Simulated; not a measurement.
# The stack of Bi2Te2Se quintuple layer under bismuthene, upper layer turned by 180° between two gates, part 2 of 3

How do the bands of the stack of Bi2Te2Se quintuple layer under bismuthene, upper layer turned by 180° follow a displacement field between two gates?

Plane-wave DFT, PBE-D3(BJ), built-in PAW.

So far. Step 2 (Relaxing the slab): The lattice constant a goes from 4.345 to 4.273 Å.

**3. Gated layer, displacement field 0, start network**

The slab is cut off from its images along the normal. Two sheets of opposite charge stand for the gates, so the stack stays neutral in a displacement field; barriers ahead of the sheets keep electrons from leaking to them. The uncharged case sets the zero.

The cell differs from the one that the last finished run ended in (c 55.190 → 54.841 Å).

input.yaml reads:

```yaml
crystal:
  lattice:
    - [4.2734939249, 0.0, 0.0]
    - [-2.1367469624, 3.7009543019, 0.0]
    - [0.0, 0.0, 54.8409043576]
  atoms:
    - { symbol: Te, position: [0.3333333333, 0.6666666667, 0.3838375798] }
    - { symbol: Bi, position: [0.6666666667, 0.3333333333, 0.4162247963] }
    - { symbol: Se, position: [0.0, 0.0, 0.4500213283] }
    - { symbol: Bi, position: [0.3333333333, 0.6666666667, 0.4835780088] }
    - { symbol: Te, position: [0.6666666667, 0.3333333333, 0.5162270247] }
    - { symbol: Bi, position: [0.6666666667, 0.3333333333, 0.5841180547] }
    - { symbol: Bi, position: [0.0, 0.0, 0.6161624202] }
  periodic: [true, true, false]
  symmetry: { detect: true }
kpoints:
  mp_grid: { grid: [42, 42, 1] }
  band_path:
    path: [[0, 0, 0], [0.5, 0, 0], [0.33333333, 0.33333333, 0], [0, 0, 0]]
    npoints: 16
hamiltonian:
  xc: pbe
  dispersion: d3bj
scf:
  occupations: { method: fermi_dirac, width: 0.02585 }
  convergence: { dr2_threshold: 1.0e-10 }
output:
  forces: true
  eigenvalues: true
  dos: { projected: true, e_range: [-3, 3], de: 0.01 }
  write_potential: true
  write_density: true
  volumetric_format: npy
  elf: true
external_charges:
  - { charge: 0, barrier: 10, axis: 3, height: 36.791, sigma: 0.25 }
  - { charge: 0, barrier: 10, axis: 3, height: 18.05, sigma: 0.25 }
```

Command:

```
$ dft run input.yaml --threads 4 --pin off --max-ram 12288MiB --backend cpu --events-out ev --progress --plain --runs-dir out
```

Numbers of over 12 decimals in the logs are rounded to 6 here.

Log:

```text
[...]
Crystal: 7 atoms, lattice volume = 867.364 Å³
Basis set: ecut = 420 eV, 16869 PW (Γ), exchange–correlation on 60×60×750 points (8 copies of the dense FFT grid, shifted against one another)
Bands: 65, of which v1, the nominal top of the filled ones, is band 54 counted from 1 (53 counted from 0)
Symmetry: 6 space group operations
[...]
k-points: 169 of 1764 (time reversal used)
[...]
SCF iter   1: F=—  HF=-69018.831550 eV  |F-HF|=—  |Δ(HF+E_count)|=         —  Δρ=8.27e-4  dr2=8.67e-2  ethr=1.77e-3  ⟨swp⟩=20.1  Hψ=81273  notcnv=0  defer=85
[...]
SCF iter  16: F=-69018.821701 eV  HF=-69018.821701 eV  |F-HF|=7.57e-10  |Δ(HF+E_count)|=  9.31e-10  Δρ=6.11e-8  dr2=6.59e-11  ethr=1.00e-12  ⟨swp⟩=25.1  Hψ=94545  notcnv=0
SCF 1 converged in 16 iterations: F = -69018.821701 eV  dr2 = 6.59e-11
[...]
NSCF: frozen V_eff on 49 k-points
[...]
SCF converged after 16 iterations
Free energy (F): -69018.821701 eV
[...]
Internal energy: -69018.821028 eV  (E = F + TS)
E sigma→0 (E₀):  -69018.821364 eV
Entropy (-TS):   -0.000673 eV (-0.096 meV/atom)
Fermi energy:    -3.975018 eV
[...]
--- Forces (eV/Å), atoms and charges each counted from 1 ---
  atom   1  Te     0.00000000     0.00000000     0.05379859
  atom   2  Bi     0.00000000    -0.00000000     0.00977644
  atom   3  Se    -0.00000000     0.00000000    -0.00539736
  atom   4  Bi    -0.00000000     0.00000000    -0.00053528
  atom   5  Te     0.00000000     0.00000000     0.00477974
  atom   6  Bi     0.00000000     0.00000000     0.00769420
  atom   7  Bi    -0.00000000     0.00000000    -0.09498398
  external charge   1     0.00000000     0.00000000     0.08683670
  external charge   2     0.00000000     0.00000000    -0.06196837
  max |Σ_I F_I| component, the external charges' with the atoms': 6.84e-7 eV/Å
--- Band table (eV; the first three rows and the last of 169) ---
  k-point 0: bands = [... 50 lower, -5.4313, -4.5954, -4.1126, -3.9608, -3.9608, -3.3137, -3.3137, -3.0688, ... 7 higher]
  k-point 1: bands = [... 50 lower, -5.4332, -4.5865, -4.1134, -4.0031, -3.9749, -3.3475, -3.3035, -2.9720, ... 7 higher]
  k-point 2: bands = [... 50 lower, -5.2858, -4.5927, -4.2801, -4.0158, -3.9111, -3.3899, -3.2736, -2.7705, ... 7 higher]
  k-point 168: bands = [... 50 lower, -6.2173, -6.1229, -5.5770, -5.4219, -3.2475, -2.8980, -2.2680, -2.1032, ... 7 higher]
```

Run time: 10 min. Hardware: 4 threads of Arm Neoverse V1, shared host; peak memory 5.7 GiB.

This step gave:

- energy at zero smearing: -69018.8214 eV
- potential beyond the upper barrier and gate, less the barrier, from the Fermi level: 3.808 eV

Running mean over a fixed 2.8 Å (it still follows the layers) of the planar mean; beyond a gate it holds the 10 eV model barrier. Electron's electrostatic potential energy less the Fermi level against z:

z (Å), electron's electrostatic potential energy less the Fermi level (eV) and a bar from the least value:
```
        4       14.1 ##############################
        5       14.1 ##############################
        6       14.1 ##############################
        7       14.1 ##############################
        8       14.1 ##############################
        9       14.1 ##############################
       10       14.1 ##############################
       11       14.1 ##############################
       12       14.1 ##############################
       13       14.1 ##############################
       14       14.1 ##############################
       15       14.1 ##############################
       16       14.1 ##############################
       17       12.9 ############################
       18        9.3 ########################
       19        4.9 ##################
       20        1.7 #############
       21       -1.3 #########
       22       -5.3 ####
       23       -6.1 ###
       24       -4.7 #####
       25       -3.5 ######
       26       -5.9 ###
       27       -5.8 ###
       28       -3.0 #######
       29        0.7 ############
       30        1.5 #############
       31       -1.9 #########
       32       -5.2 ####
       33       -8.3 
       34       -4.6 #####
       35       -0.9 ##########
       36        5.3 ##################
       37        9.5 ########################
       38       13.0 #############################
       39       13.8 ##############################
       40       13.8 ##############################
       41       13.8 ##############################
       42       13.8 ##############################
       43       13.8 ##############################
       44       13.8 ##############################
       45       13.8 ##############################
       46       13.8 ##############################
       47       13.8 ##############################
       48       13.8 ##############################
       49       13.8 ##############################
       50       13.8 ##############################
```

The density of states has structure finer than the step of the table below, so its rows give means over 0.1 eV, whole bins alone (the curve runs from -3 to 1.99 eV). Peaks (eV: height): -2.43: 11.3, -1.93: 11.8, -1.63: 13.5, -1.47: 12.6, 1.08: 10.5, 1.24: 12.0, 1.69: 13.6.

The density of states by energy, zero at the Fermi level; means over each step:

energy (eV), density of states (states/eV a cell) and a bar:
```
     -2.9        7.3 ######################
     -2.8        4.8 ##############
     -2.7        4.1 ############
     -2.6        4.7 ##############
     -2.5        5.5 #################
     -2.4        7.1 ######################
     -2.3        7.6 #######################
     -2.2        4.8 ##############
     -2.1        5.8 #################
     -2.0        8.2 #########################
     -1.9        9.3 ############################
     -1.8        6.9 #####################
     -1.7        6.3 ###################
     -1.6        8.4 ##########################
     -1.5        9.8 ##############################
     -1.4        9.3 ############################
     -1.3        6.0 ##################
     -1.2        4.0 ############
     -1.1        2.2 ######
     -1.0        1.9 ######
     -0.9        1.8 #####
     -0.8        1.9 #####
     -0.7        2.0 ######
     -0.6        2.9 ########
     -0.5        1.5 ####
     -0.4        0.6 #
     -0.3        0.4 #
     -0.2        0.4 #
     -0.1        0.3 #
      0.0        0.2 
      0.1        0.1 
      0.2        0.2 
      0.3        0.6 #
      0.4        2.3 #######
      0.5        2.7 ########
      0.6        2.7 ########
      0.7        3.0 #########
      0.8        5.7 #################
      0.9        5.6 #################
      1.0        7.2 ######################
      1.1        6.6 ####################
      1.2        6.9 #####################
      1.3        6.0 ##################
      1.4        4.3 #############
      1.5        6.8 #####################
      1.6        5.7 #################
      1.7        9.1 ############################
      1.8        6.8 #####################
      1.9        3.3 ##########
```

Projected DOS per atom over height of the atomic layer and energy from the Fermi level. Layers: Te Bi Se Bi Te Bi Bi from below.

Values in states/eV, 22 rows by 7 columns, each cell a mean:
```
0.38 0.77 0.24 0.71 0.36 0.84 0.74
0.95 1.47 0.20 1.34 0.90 1.15 1.04
0.67 1.06 0.11 0.99 0.65 0.82 0.86
0.87 1.20 0.11 1.39 0.85 0.73 0.83
1.00 1.60 0.20 1.60 0.98 0.57 0.67
0.69 1.08 0.15 1.20 0.66 0.10 0.17
0.43 0.64 0.14 0.69 0.40 0.09 0.15
0.13 0.21 0.05 0.21 0.12 0.03 0.06
0.02 0.03 0.01 0.03 0.02 0.05 0.05
0.00 0.01 0.00 0.01 0.00 0.18 0.17
0.01 0.00 0.01 0.02 0.02 0.29 0.27
0.07 0.03 0.09 0.14 0.21 0.85 0.95
0.05 0.01 0.07 0.06 0.12 0.71 0.80
0.18 0.04 0.17 0.07 0.22 0.78 0.86
1.31 0.29 1.15 0.21 1.08 1.07 1.18
1.80 0.32 1.79 0.36 1.86 1.35 1.47
1.51 0.29 1.44 0.32 1.45 0.82 0.95
1.95 0.33 1.82 0.34 1.65 1.00 1.19
1.29 0.24 1.15 0.23 1.16 0.84 0.89
1.37 0.45 0.87 0.41 1.18 1.17 1.04
0.98 0.51 0.39 0.47 0.88 0.59 0.53
1.31 0.81 0.67 0.80 1.25 0.77 0.75
```
Columns: height of the atomic layer (Å) from 21.1 to 33.8 (not evenly spaced); rows upwards: energy from the Fermi level (eV) from -2.98 to 1.97.

Electronic bands along the path, in eV, zero at the Fermi level:

```tsv
point	band 51	band 52	band 53	band 54	band 55	band 56	band 57	band 58
Γ	-1.46	-0.62	-0.14	0.01	0.01	0.66	0.66	0.91
halfway	-1.60	-1.37	-0.89	-0.78	0.32	0.98	1.24	1.72
M	-1.94	-1.81	-1.63	-1.48	0.50	1.09	1.34	1.61
halfway	-2.15	-1.96	-1.64	-1.48	1.02	1.07	1.47	1.80
K	-2.24	-2.15	-1.60	-1.45	0.73	1.08	1.71	1.87
halfway	-1.86	-1.48	-1.39	-0.77	0.92	1.07	1.37	1.82
Γ	-1.46	-0.62	-0.14	0.01	0.01	0.66	0.66	0.91
```

Force by atom:

```tsv
atom	x (eV/Å)	y (eV/Å)	z (eV/Å)	size
Te1	0.0000	0.0000	0.0538	0.0538
Bi2	0.0000	0.0000	0.0098	0.0098
Se3	0.0000	0.0000	-0.0054	0.0054
Bi4	0.0000	0.0000	-0.0005	0.0005
Te5	0.0000	0.0000	0.0048	0.0048
Bi6	0.0000	0.0000	0.0077	0.0077
Bi7	0.0000	0.0000	-0.0950	0.0950
```

Valence density in the ca plane at fractional y = 0.333, with atoms of Bi and Te within 0.2 Å of it. It is the smooth field of the valence electrons, not physical close to the nuclei.

Ten steps, logarithmic in the rise over the least value, from '0' (0 e/Å³) to '9' (14 e/Å³), each cell a mean:
```
00000000000000000001111222211111011112222210
00000000000000000000112455421000000112455321
00000000000000000000124677641000000123798632
00000000000000000000124788742000000124899732
00000000000000000000113677631000000123688631
00000000000000000000112455421000000112344321
00000000000000000011111222211111111112222210
00000000000000000011211111111111111111111000
00000000000000000112221100011222122211100000
00000000000000000112221100011222122211100000
00000000000000000011111111111111111111111100
```
Columns run along c (16.0 Å, from fractional 0.25 to 0.55 of the cell), rows up along a (4.3 Å). Atoms in or near the plane, at fractional coordinates: Bi at (0.42, 0.67), Te at (0.52, 0.67).

Electrostatic potential energy in the ca plane at fractional y = 0.333, with atoms of Bi and Te within 0.2 Å of it. With pseudopotentials it is smooth inside the atoms' cores, unlike the true potential.

Ten even steps from '0' (-38 eV) to '9' (10 eV), each cell a mean:
```
99999999999987777777776555567777777776655677
99999999999987777777765200256777777765343357
99999999999987777777763000036777777763699546
99999999999987777777752000026777777763899736
99999999999987777777763000036777777763599446
99999999999987777777765311356777777765333467
99999999999987777777776655667777777776655677
99999999999987777776667777777777766667777777
99999999999987777766667777777767665566777777
99999999999987777766667777777767666567777777
99999999999987777776677766777777766667777777
```
Columns run along c (16.0 Å, from fractional 0.25 to 0.55 of the cell; values clipped at the 3rd and 97th percentile), rows up along a (4.3 Å). Atoms in or near the plane, at fractional coordinates: Bi at (0.42, 0.67), Te at (0.52, 0.67).

ELF in the ca plane at fractional y = 0.333, with atoms of Bi and Te within 0.2 Å of it. It is the smooth field of the valence electrons, not physical close to the nuclei.

Values, 6 rows by 16 columns, each cell a mean:
```
0.00 0.00 0.00 0.00 0.00 0.06 0.27 0.36 0.37 0.38 0.24 0.17 0.17 0.51 0.54 0.60
0.00 0.00 0.00 0.00 0.00 0.01 0.04 0.18 0.30 0.29 0.26 0.04 0.17 0.46 0.10 0.57
0.00 0.00 0.00 0.00 0.00 0.01 0.07 0.20 0.33 0.33 0.25 0.05 0.17 0.49 0.20 0.59
0.00 0.00 0.00 0.00 0.01 0.12 0.39 0.46 0.36 0.33 0.29 0.24 0.20 0.47 0.59 0.55
0.00 0.00 0.00 0.00 0.02 0.30 0.65 0.62 0.35 0.16 0.56 0.45 0.30 0.27 0.23 0.12
0.00 0.00 0.00 0.00 0.02 0.26 0.63 0.62 0.35 0.18 0.51 0.42 0.28 0.30 0.37 0.22
```
Columns run along c (16.0 Å, from fractional 0.25 to 0.55 of the cell), rows up along a (4.3 Å). Atoms in or near the plane, at fractional coordinates: Bi at (0.42, 0.67), Te at (0.52, 0.67).

There is no gap.

**4. Gated layer, displacement field 0.543 V/nm**

Edit input.yaml of step 3 so:

```diff
@@ -29,3 +29,2 @@
   eigenvalues: true
-  dos: { projected: true, e_range: [-3, 3], de: 0.01 }
   write_potential: true
@@ -33,5 +32,6 @@
   volumetric_format: npy
-  elf: true
 external_charges:
   - { charge: 0, barrier: 10, axis: 3, height: 36.791, sigma: 0.25 }
+  - { charge: -0.004745, axis: 3, height: 38.291, sigma: 0.42 }
   - { charge: 0, barrier: 10, axis: 3, height: 18.05, sigma: 0.25 }
+  - { charge: 0.004745, axis: 3, height: 16.55, sigma: 0.42 }
```

Log:

```text
[...]
Crystal: 7 atoms, lattice volume = 867.364 Å³
Basis set: ecut = 420 eV, 16869 PW (Γ), exchange–correlation on 60×60×750 points (8 copies of the dense FFT grid, shifted against one another)
Bands: 65, of which v1, the nominal top of the filled ones, is band 54 counted from 1 (53 counted from 0)
Symmetry: 6 space group operations
[...]
k-points: 169 of 1764 (time reversal used)
[...]
SCF iter  18: F=-69018.822442 eV  HF=-69018.822442 eV  |F-HF|=1.51e-9  |Δ(HF+E_count)|=  6.69e-10  Δρ=3.16e-8  dr2=2.14e-11  ethr=1.00e-12  ⟨swp⟩=9.2  Hψ=69123  notcnv=0
SCF 1 converged in 18 iterations: F = -69018.822442 eV  dr2 = 2.14e-11
[...]
SCF converged after 18 iterations
Free energy (F): -69018.822442 eV
[...]
Internal energy: -69018.821705 eV  (E = F + TS)
E sigma→0 (E₀):  -69018.822074 eV
Entropy (-TS):   -0.000737 eV (-0.105 meV/atom)
Fermi energy:    -3.963696 eV
[...]
--- Forces (eV/Å), atoms and charges each counted from 1 ---
  atom   1  Te    -0.00000000    -0.00000000     0.05258030
  atom   2  Bi     0.00000000    -0.00000000     0.01873659
  atom   3  Se    -0.00000000     0.00000000    -0.01624624
  atom   4  Bi     0.00000000     0.00000000     0.00604580
  atom   5  Te     0.00000000     0.00000000     0.00268006
  atom   6  Bi     0.00000000     0.00000000     0.00428868
  atom   7  Bi    -0.00000000     0.00000000    -0.08970610
  external charge   1     0.00000000     0.00000000     0.08492055
  external charge   2     0.00000000     0.00000000    -0.00012955
  external charge   3     0.00000000     0.00000000    -0.06329806
  external charge   4     0.00000000     0.00000000     0.00012834
  max |Σ_I F_I| component, the external charges' with the atoms': 3.72e-7 eV/Å
--- Band table (eV; the first three rows and the last of 169) ---
  k-point 0: bands = [... 50 lower, -5.4378, -4.5802, -4.1135, -3.9433, -3.9433, -3.3199, -3.3199, -3.0524, ... 7 higher]
  k-point 1: bands = [... 50 lower, -5.4396, -4.5701, -4.1067, -3.9951, -3.9574, -3.3533, -3.3097, -2.9556, ... 7 higher]
  k-point 2: bands = [... 50 lower, -5.2919, -4.5737, -4.2661, -3.9983, -3.9143, -3.3952, -3.2798, -2.7539, ... 7 higher]
  k-point 168: bands = [... 50 lower, -6.2076, -6.1047, -5.5842, -5.4229, -3.2544, -2.8800, -2.2716, -2.1091, ... 7 higher]
```

Elapsed: 11 min, on 4 threads; peak memory 5.8 GiB; 45 min of CPU time.

This step gave:

```
energy at zero smearing                                                             : -69018.8221 eV
potential beyond the upper barrier and gate, less the barrier, from the Fermi level : 3.987 eV
```

Electronic bands along the path, in eV, zero at the Fermi level:

```tsv
point	band 51	band 52	band 53	band 54	band 55	band 56	band 57	band 58
Γ	-1.47	-0.62	-0.15	0.02	0.02	0.64	0.64	0.91
halfway	-1.62	-1.39	-0.88	-0.78	0.31	0.98	1.23	1.71
M	-1.95	-1.82	-1.64	-1.47	0.48	1.08	1.32	1.61
halfway	-2.15	-1.97	-1.64	-1.49	1.00	1.05	1.47	1.80
K	-2.24	-2.14	-1.62	-1.46	0.71	1.08	1.69	1.85
halfway	-1.86	-1.49	-1.41	-0.77	0.90	1.05	1.35	1.83
Γ	-1.47	-0.62	-0.15	0.02	0.02	0.64	0.64	0.91
```

Force by atom:

```tsv
atom	x (eV/Å)	y (eV/Å)	z (eV/Å)	size
Te1	0.0000	0.0000	0.0526	0.0526
Bi2	0.0000	0.0000	0.0187	0.0187
Se3	0.0000	0.0000	-0.0162	0.0162
Bi4	0.0000	0.0000	0.0060	0.0060
Te5	0.0000	0.0000	0.0027	0.0027
Bi6	0.0000	0.0000	0.0043	0.0043
Bi7	0.0000	0.0000	-0.0897	0.0897
```

There is no gap.

Of the bands kept, 2 cross the Fermi level on this path.

**5. Gated layer, displacement field 1.09 V/nm**

Edit input.yaml of step 4 so:

```diff
@@ -34,4 +34,4 @@
   - { charge: 0, barrier: 10, axis: 3, height: 36.791, sigma: 0.25 }
-  - { charge: -0.004745, axis: 3, height: 38.291, sigma: 0.42 }
+  - { charge: -0.00949, axis: 3, height: 38.291, sigma: 0.42 }
   - { charge: 0, barrier: 10, axis: 3, height: 18.05, sigma: 0.25 }
-  - { charge: 0.004745, axis: 3, height: 16.55, sigma: 0.42 }
+  - { charge: 0.00949, axis: 3, height: 16.55, sigma: 0.42 }
```

Log:

```text
[...]
Crystal: 7 atoms, lattice volume = 867.364 Å³
Basis set: ecut = 420 eV, 16869 PW (Γ), exchange–correlation on 60×60×750 points (8 copies of the dense FFT grid, shifted against one another)
Bands: 65, of which v1, the nominal top of the filled ones, is band 54 counted from 1 (53 counted from 0)
Symmetry: 6 space group operations
[...]
k-points: 169 of 1764 (time reversal used)
[...]
--- Band table (eV; the first three rows and the last of 169) ---
  k-point 0: bands = [... 50 lower, -5.4440, -4.5660, -4.1140, -3.9268, -3.9268, -3.3260, -3.3260, -3.0367, ... 7 higher]
  k-point 1: bands = [... 50 lower, -5.4458, -4.5546, -4.1015, -3.9860, -3.9408, -3.3589, -3.3158, -2.9399, ... 7 higher]
  k-point 2: bands = [... 50 lower, -5.2980, -4.5555, -4.2528, -3.9817, -3.9172, -3.4006, -3.2860, -2.7381, ... 7 higher]
  k-point 168: bands = [... 50 lower, -6.1987, -6.0869, -5.5914, -5.4238, -3.2612, -2.8628, -2.2752, -2.1149, ... 7 higher]
[key lines of the parts left out:]
SCF converged after 18 iterations
Free energy (F): -69018.821508 eV
Fermi energy:    -3.953303 eV
```

The job ended after 11 min (4 threads; peak memory 5.7 GiB; 43 min of CPU time).

There is no gap.

(Part 2 of 3 ends here.)

[Logs are printed without paths, hosts, clocks, repeated set-up lines and the standing remarks that a program may print on its own settings, such as how far it seeks lower states.]

[Hosts, paths, dates, database ids (printed as entryN), source tags and the programs' standing remarks are cut or masked in the printed files.]

[Maps of the electrostatic potential energy from the program leave out the sawtooth potential of an applied field or a dipole correction, so their vacuum need not be flat; planar profiles and work functions include it.]
